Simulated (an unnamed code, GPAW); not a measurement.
# A 5-layer slab of Ti(0001): work function by functional and basis

How far do functional and basis move the work function of a 5-layer slab of Ti(0001)?

Method: unnamed-code plane waves; slab in vacuum with a dipole correction, relaxation; PAW set soft_1, in the first sound run; inputs show where later runs differ, in GPAW 26.7.0 and the unnamed code.

Report form: the programs' logs are mostly left out.

### Step 1. The starting structure

The cell holds 5 atoms: 5 Ti. Cell: a = 2.950 Å, b = 2.950 Å, c = 23.369 Å, α = 90.0°, β = 90.0°, γ = 60.0°. Vacuum lies along c.

### Step 2. Relaxation

The atoms are relaxed first, since the surface dipole, and with it the work function, follows the positions of the outer layers. The lowest 2 atoms are held at bulk positions and keep their forces.

input.yaml

```yaml
crystal:
  lattice:
    - [2.95, 0.0, 0.0]
    - [1.475, 2.5547749412, 0.0]
    - [0.0, 0.0, 23.3692]
  atoms:
    - { symbol: Ti, position: [0.0, 0.0, 0.2995395649] }
    - { symbol: Ti, position: [0.6666666667, 0.6666666667, 0.3997697824] }
    - { symbol: Ti, position: [0.0, 0.0, 0.5] }
    - { symbol: Ti, position: [0.6666666667, 0.6666666667, 0.6002302176] }
    - { symbol: Ti, position: [0.0, 0.0, 0.7004604351] }
kpoints:
  mp_grid: { grid: [12, 12, 1] }
hamiltonian:
  xc: pbe
  pseudopotentials: { kind: paw, paw: { folder: soft_1 } }
scf:
  occupations: { method: fermi_dirac, width: 0.1 }
efield:
  axis: 3
  dipole_correction: true
  ramp_width: 0.05
relax:
  f_tol: 0.02
  max_steps: 60
  constraints: [{ sites: [0, 1] }]
output:
  write_potential: true
  write_density: true
  volumetric_format: npy
```

Launch:

```bash
> dft run input.yaml --threads 4 --pin off --max-ram 8192MiB --backend cpu --events-out ev --progress --plain --runs-dir out
```

Wall time 15 s (4 threads of Arm Neoverse V2, shared host); peak memory 0.58 GiB.

Step by step:

| step | energy less that of the first step (eV) | largest force component (eV/Å) |
| --- | --- | --- |
| 1 | 0.0000 | 0.5542 |
| 2 | -0.0426 | 0.3563 |
| 3 | -0.0564 | 0.0196 |
| 4 | -0.0564 | 0.0200 |
| 5 | -0.0565 | 0.0011 |

Forces are held to the 6 operations that the run works with; a distortion that breaks them can't arise in this run.

The atoms that moved most (Å):

| atom | dx | dy | dz | length |
| --- | --- | --- | --- | --- |
| Ti5 | 0.000 | 0.000 | -0.151 | 0.151 |
| Ti4 | 0.000 | 0.000 | 0.027 | 0.027 |
| Ti3 | 0.000 | 0.000 | -0.014 | 0.014 |

The relaxed structure:

```
Ti
1.0
     2.95000    0.00000    0.00000
     1.47500    2.55477    0.00000
     0.00000    0.00000   23.36920
Ti
5
Cartesian
  0.0000 0.0000 7.0000
  2.9500 1.7032 9.3423
  0.0000 0.0000 11.6710
  2.9500 1.7032 14.0542
  0.0000 0.0000 16.2183
```

This step gave:

| Quantity | Value |
| --- | --- |
| free energy | -12496.5702 eV |
| smearing term TS | 0.2859 eV |
| symmetry operations | 6 |
| upper work function | 4.381 eV |
| lower work function | 4.420 eV |
| dipole along the normal | 0.001631 e·Å |
| dipole field | 0.001676 V/Å |
| vacuum level above | 8.851 eV |
| vacuum level below | 8.890 eV |

The electrostatic potential energy of an electron (with the applied field's), less the Fermi level, planar mean oscillates, so the rows of the table below give means over windows of 2.34 Å about each position, cut where the curve ends. Its maxima inside the range that stand out by 2 % of the span (Å: eV): 8.2: -0.161, 10.5: -0.453, 12.9: -0.197, 15.2: -1.45. Its minima: 7.0: -14.1, 9.3: -13.9, 11.7: -13.8, 14.0: -13.8, 16.2: -14.0.

Electrostatic potential energy of an electron (with the applied field's), less the Fermi level, planar mean against z; means over each step:

| z (Å) | electrostatic potential energy of an electron (with the applied field's), less the Fermi level, planar mean (eV) |
| --- | --- |
| 1.17 | 4.42 |
| 3.51 | 4.36 |
| 5.85 | -2.42 |
| 8.19 | -7.23 |
| 10.53 | -7.42 |
| 12.87 | -7.07 |
| 15.21 | -8.47 |
| 17.55 | -1.06 |
| 19.89 | 4.34 |
| 22.23 | 4.38 |

The valence density, planar mean oscillates, so the rows of the table below give means over windows of 2.34 Å about each position, cut where the curve ends. Its maxima inside the range that stand out by 2 % of the span (Å: e/Å³): 7.0: 1.53, 9.3: 1.53, 11.7: 1.54, 14.0: 1.53, 16.2: 1.54. Its minima: 8.2: 0.191, 10.5: 0.190, 12.9: 0.180, 15.2: 0.229.

Table of valence density, planar mean by z; means over each step:

z (Å), valence density, planar mean (e/Å³) and a bar:
```
     1.17       0.00 
     3.51       0.00 
     5.85       0.35 #############
     8.19       0.68 ##########################
    10.53       0.69 ##########################
    12.87       0.65 #########################
    15.21       0.79 ##############################
    17.55       0.24 #########
    19.89       0.00 
    22.23       0.00
```

The relaxation lowered the energy of the cell by 0.0565 eV.

### Step 3. The slab's potential

The work function is the vacuum plateau of the electrostatic potential less the Fermi level; a dipole layer lets the two faces have plateaus of their own.

This step: GPAW, PAW setups; slab in vacuum (GPAW 26.7.0).

run.py

```python
import json
import numpy as np
from ase import Atoms
from gpaw import GPAW, PW

slab = Atoms(
    ['Ti', 'Ti', 'Ti', 'Ti', 'Ti'],
    positions=[
        [0.00000, 0.00000, 7.00000],
        [2.95000, 1.70318, 9.34230],
        [0.00000, 0.00000, 11.67101],
        [2.95000, 1.70318, 14.05415],
        [0.00000, 0.00000, 16.21827]],
    cell=[[2.95, 0.0, 0.0], [1.475, 2.55477, 0.0], [0.0, 0.0, 23.3692]],
    pbc=[True, True, False])

slab.calc = GPAW(mode=PW(400), xc='PBE', kpts={'size': (12, 12, 1), 'gamma': True},
                 occupations={'name': 'fermi-dirac', 'width': 0.1}, nbands='160%',
                 convergence={'density': 1e-05}, maxiter=200,
                 poissonsolver={'dipolelayer': 'xy'},
                 symmetry={'tolerance': 1e-3}, txt='slab.txt')
result = {}
energy = slab.get_potential_energy()
fermi = slab.calc.get_fermi_level()
v = slab.calc.get_electrostatic_potential().mean((0, 1)) - fermi
n = slab.calc.get_pseudo_density().mean((0, 1))
L = slab.cell[2, 2]
z = np.arange(len(v)) * L / len(v)
low, high = slab.positions[:, 2].min(), slab.positions[:, 2].max()
below, above = np.interp([low - 4.8, high + 4.8], z, v)
slopes = [np.interp(x, z, np.gradient(v, z)) for x in (low - 4.8, high + 4.8)]
eps = np.array([[slab.calc.get_eigenvalues(k, s) for k in range(len(slab.calc.get_ibz_k_points()))]
                for s in range(slab.calc.get_number_of_spins())]) - fermi
top, bottom = eps[eps < 0].max(), eps[eps > 0].min()
dipole = slab.get_dipole_moment()[2]
print(f'energy {energy:.4f} eV, Fermi level {fermi:.4f} eV, dipole {dipole:.5f} e A')
print(f'potential 4.8 A off the faces, from the Fermi level: lower {below:.4f} eV, upper {above:.4f} eV')
print(f'slope of the potential there: lower {slopes[0]:.5f}, upper {slopes[1]:.5f} eV/A')
print(f'nearest levels on the mesh: {top:.4f} and {bottom:.4f} eV')
print('magnetic moment', round(slab.get_magnetic_moment(), 3))
result.update(energy=energy, fermi=fermi, dipole=dipole, below=below, above=above, slopes=slopes, edges=[top, bottom],
              z=z.tolist(), v=v.tolist(), n=n.tolist(), positions=slab.positions.tolist(),
              forces=slab.get_forces(apply_constraint=False).tolist(), moments=slab.get_magnetic_moments().tolist())
json.dump(result, open('result.json', 'w'))
```

Launch:

```bash
> OMP_NUM_THREADS=1 OPENBLAS_NUM_THREADS=1 python run.py
```

Numbers from this step:

| Property | Result |
| --- | --- |
| dipole along the normal | 0.001829 e·Å |
| levels nearest the Fermi level on the mesh | -4.85e-4, 0.01244 eV from the Fermi level |
| upper work function | 4.383 eV |
| lower work function | 4.423 eV |

The electrostatic potential energy of an electron (without an applied field's), less the Fermi level, planar mean oscillates, so the rows of the table below give means over windows of 2.27 Å about each position, cut where the curve ends. Its maxima inside the range that stand out by 2 % of the span (Å: eV): 8.2: -0.220, 10.5: -0.474, 12.9: -0.214, 15.1: -1.38. Its minima: 7.0: -19.6, 9.3: -19.4, 11.7: -19.4, 14.1: -19.4, 16.2: -19.6.

Electrostatic potential energy of an electron (without an applied field's), less the Fermi level, planar mean against z; means over each step:

z (Å), electrostatic potential energy of an electron (without an applied field's), less the Fermi level, planar mean (eV) and a bar from the least value:
```
     1.14        4.4 ##############################
     3.41        4.4 ##############################
     5.68       -1.1 ##################
     7.95       -8.0 ###
    10.22       -8.2 ##
    12.49       -8.0 ###
    14.76       -9.3 
    17.03       -6.1 #######
    19.30        4.2 ##############################
    21.57        4.4 ##############################
```

The pseudo valence density, planar mean oscillates, so the rows of the table below give means over windows of 2.38 Å about each position, cut where the curve ends. Its maxima inside the range that stand out by 2 % of the span (Å: e/Å³): 6.9: 1.58, 9.3: 1.61, 11.7: 1.63, 14.1: 1.62, 16.2: 1.63. Its minima: 8.2: 0.192, 10.6: 0.194, 12.8: 0.183, 15.1: 0.227.

The pseudo valence density, planar mean by z; means over each step:

| z (Å) | pseudo valence density, planar mean (e/Å³) |
| --- | --- |
| 1.19 | 9.8e-6 |
| 3.57 | 0.00200 |
| 5.95 | 0.421 |
| 8.33 | 0.693 |
| 10.71 | 0.698 |
| 13.09 | 0.667 |
| 15.47 | 0.763 |
| 17.85 | 0.102 |
| 20.23 | 5.6e-4 |
| 22.61 | 3.6e-6 |

Force by atom:

| atom | x (eV/Å) | y (eV/Å) | z (eV/Å) | size |
| --- | --- | --- | --- | --- |
| Ti1 | 0.000 | 0.000 | 0.533 | 0.533 |
| Ti2 | 0.000 | 0.000 | -0.542 | 0.542 |
| Ti3 | 0.000 | 0.000 | 0.001 | 0.001 |
| Ti4 | 0.000 | 0.000 | -0.017 | 0.017 |
| Ti5 | 0.000 | 0.000 | 0.024 | 0.024 |

The potential is flat to 0.003 eV/Å where it is read, so the vacuum is wide enough. The geometry is the other program's minimum; here the largest force on a free atom is 0.024 eV/Å.

### Step 4. Self-consistent run: xc = "vdW-DF2"

The same geometry under vdW-DF2, to see how far the functional moves the levels against the vacuum (the van der Waals functionals take revPBE setups).

Edit run.py of step 3 so:

```diff
@@ -16,3 +16,3 @@
 
-slab.calc = GPAW(mode=PW(400), xc='PBE', kpts={'size': (12, 12, 1), 'gamma': True},
+slab.calc = GPAW(mode=PW(400), xc='vdW-DF2', kpts={'size': (12, 12, 1), 'gamma': True},
                  occupations={'name': 'fermi-dirac', 'width': 0.1}, nbands='160%',
```

This step gave:

* dipole along the normal: 0.002551 e·Å
* levels nearest the Fermi level on the mesh: -0.01061, 0.009312 eV from the Fermi level
* upper work function: 4.582 eV
* lower work function: 4.640 eV

The electrostatic potential energy of an electron (without an applied field's), less the Fermi level, planar mean oscillates, so the rows of the table below give means over windows of 2.27 Å about each position, cut where the curve ends. Its maxima inside the range that stand out by 2 % of the span (Å: eV): 8.2: -0.350, 10.5: -0.581, 12.9: -0.308, 15.1: -1.52. Its minima: 7.0: -19.4, 9.3: -19.3, 11.7: -19.3, 14.1: -19.3, 16.2: -19.5.

Electrostatic potential energy of an electron (without an applied field's), less the Fermi level, planar mean against z; means over each step:

| z (Å) | electrostatic potential energy of an electron (without an applied field's), less the Fermi level, planar mean (eV) |
| --- | --- |
| 1.14 | 4.64 |
| 3.41 | 4.58 |
| 5.68 | -0.938 |
| 7.95 | -8.01 |
| 10.22 | -8.23 |
| 12.49 | -7.94 |
| 14.76 | -9.28 |
| 17.03 | -5.96 |
| 19.30 | 4.40 |
| 21.57 | 4.58 |

The pseudo valence density, planar mean oscillates, so the rows of the table below give means over windows of 2.38 Å about each position, cut where the curve ends. Its maxima inside the range that stand out by 2 % of the span (Å: e/Å³): 6.9: 1.59, 9.3: 1.61, 11.7: 1.63, 14.1: 1.63, 16.2: 1.63. Its minima: 8.2: 0.187, 10.6: 0.189, 12.8: 0.179, 15.1: 0.221.

Pseudo valence density, planar mean against z; means over each step:

z (Å), pseudo valence density, planar mean (e/Å³) and a bar:
```
     1.19       0.00 
     3.57       0.00 
     5.95       0.42 #################
     8.33       0.69 ###########################
    10.71       0.70 ###########################
    13.09       0.67 ##########################
    15.47       0.76 ##############################
    17.85       0.10 ####
    20.23       0.00 
    22.61       0.00
```

Force by atom:

| atom | x (eV/Å) | y (eV/Å) | z (eV/Å) | size |
| --- | --- | --- | --- | --- |
| Ti1 | 0.000 | 0.000 | 0.318 | 0.318 |
| Ti2 | 0.000 | 0.000 | -0.528 | 0.528 |
| Ti3 | 0.000 | 0.000 | 0.034 | 0.034 |
| Ti4 | 0.000 | 0.000 | -0.131 | 0.131 |
| Ti5 | 0.000 | 0.000 | 0.315 | 0.315 |

The upper face's work function is 4.582 eV, against 4.383 eV in the first plane-wave PBE run at this geometry.

### Step 5. OptPBE vdW: xc = "optPBE-vdW"

The same geometry under optPBE-vdW, to see how far the functional moves the levels against the vacuum (the van der Waals functionals take revPBE setups).

Edit run.py of step 4 so:

```diff
@@ -16,3 +16,3 @@
 
-slab.calc = GPAW(mode=PW(400), xc='vdW-DF2', kpts={'size': (12, 12, 1), 'gamma': True},
+slab.calc = GPAW(mode=PW(400), xc='optPBE-vdW', kpts={'size': (12, 12, 1), 'gamma': True},
                  occupations={'name': 'fermi-dirac', 'width': 0.1}, nbands='160%',
```

Numbers from this step:

| Property | Result |
| --- | --- |
| dipole along the normal | 0.002085 e·Å |
| levels nearest the Fermi level on the mesh | -4.31e-4, 0.01834 eV from the Fermi level |
| upper work function | 4.523 eV |
| lower work function | 4.570 eV |

The upper face's work function is 4.523 eV, against 4.383 eV in the first plane-wave PBE run at this geometry.

### Step 6. Self-consistent run: xc = "revPBE"

The same geometry under revPBE, to see how far the functional moves the levels against the vacuum.

Edit run.py of step 5 so:

```diff
@@ -16,3 +16,3 @@
 
-slab.calc = GPAW(mode=PW(400), xc='optPBE-vdW', kpts={'size': (12, 12, 1), 'gamma': True},
+slab.calc = GPAW(mode=PW(400), xc='revPBE', kpts={'size': (12, 12, 1), 'gamma': True},
                  occupations={'name': 'fermi-dirac', 'width': 0.1}, nbands='160%',
```

Numbers from this step:

```
dipole along the normal                    : 0.001532 e·Å
levels nearest the Fermi level on the mesh : -2.36e-4, 0.009198 eV from the Fermi level
upper work function                        : 4.289 eV
lower work function                        : 4.323 eV
```

Electrostatic potential energy of an electron (without an applied field's), less the Fermi level, planar mean against z:

| z (Å) | electrostatic potential energy of an electron (without an applied field's), less the Fermi level, planar mean (eV) |
| --- | --- |
| 0.0 | 4.31 |
| 0.5 | 4.32 |
| 1.0 | 4.32 |
| 1.5 | 4.32 |
| 2.0 | 4.32 |
| 2.5 | 4.32 |
| 3.0 | 4.32 |
| 3.5 | 4.30 |
| 4.0 | 4.25 |
| 4.5 | 4.11 |
| 5.0 | 3.68 |
| 5.5 | 2.44 |
| 6.0 | -0.843 |
| 6.5 | -9.51 |
| 7.0 | -19.6 |
| 7.5 | -8.98 |
| 8.0 | -0.780 |
| 8.5 | -2.23 |
| 9.0 | -13.4 |
| 9.5 | -18.0 |
| 10.0 | -5.40 |
| 10.5 | -0.562 |
| 11.0 | -5.07 |
| 11.5 | -17.6 |
| 12.0 | -13.8 |
| 12.5 | -2.55 |
| 13.0 | -0.633 |
| 13.5 | -7.70 |
| 14.0 | -19.2 |
| 14.5 | -10.4 |
| 15.0 | -1.89 |
| 15.5 | -4.35 |
| 16.0 | -16.8 |
| 16.5 | -15.4 |
| 17.0 | -3.65 |
| 17.5 | 1.34 |
| 18.0 | 3.25 |
| 18.5 | 3.94 |
| 19.0 | 4.17 |
| 19.5 | 4.25 |
| 20.0 | 4.28 |
| 20.5 | 4.29 |
| 21.0 | 4.29 |
| 21.5 | 4.29 |
| 22.0 | 4.29 |
| 22.5 | 4.29 |
| 23.0 | 4.29 |

The upper face's work function is 4.289 eV, against 4.383 eV in the first plane-wave PBE run at this geometry.

### Step 7. Real-space grid: mode = "fd"

A real-space grid is a second complete basis, so it checks the plane-wave result.

Edit run.py of step 6 so:

```diff
@@ -3,3 +3,3 @@
 from ase import Atoms
-from gpaw import GPAW, PW
+from gpaw import GPAW
 
@@ -16,3 +16,3 @@
 
-slab.calc = GPAW(mode=PW(400), xc='revPBE', kpts={'size': (12, 12, 1), 'gamma': True},
+slab.calc = GPAW(mode='fd', h=0.18, xc='PBE', kpts={'size': (12, 12, 1), 'gamma': True},
                  occupations={'name': 'fermi-dirac', 'width': 0.1}, nbands='160%',
```

Numbers from this step:

| Item | Value |
| --- | --- |
| dipole along the normal | 0.001723 e·Å |
| levels nearest the Fermi level on the mesh | -0.001700, 0.01295 eV from the Fermi level |
| upper work function | 4.380 eV |
| lower work function | 4.420 eV |

The upper face's work function is 4.380 eV, against 4.383 eV in the first plane-wave PBE run at this geometry.

### Step 8. Atomic orbitals: mode = "lcao"

Atom-centred orbitals end a few angstrom from the surface, which tests how much the density's tail matters.

Edit run.py of step 7 so:

```diff
@@ -16,4 +16,4 @@
 
-slab.calc = GPAW(mode='fd', h=0.18, xc='PBE', kpts={'size': (12, 12, 1), 'gamma': True},
-                 occupations={'name': 'fermi-dirac', 'width': 0.1}, nbands='160%',
+slab.calc = GPAW(mode='lcao', basis='dzp', h=0.18, xc='PBE', kpts={'size': (12, 12, 1), 'gamma': True},
+                 occupations={'name': 'fermi-dirac', 'width': 0.1}, nbands='120%',
                  convergence={'density': 1e-05}, maxiter=200,
```

This step gave:

- dipole along the normal: 0.001596 e·Å
- levels nearest the Fermi level on the mesh: -6.13e-4, 0.01167 eV from the Fermi level
- upper work function: 4.371 eV
- lower work function: 4.409 eV

(Continued in part 2 of 2.)

[Logs are printed without paths, hosts, clocks, repeated set-up lines and the standing remarks that a program may print on its own settings, such as how far it seeks lower states.]

[Hosts, paths, dates, database ids (printed as entryN), source tags and the programs' standing remarks are cut or masked in the printed files.]
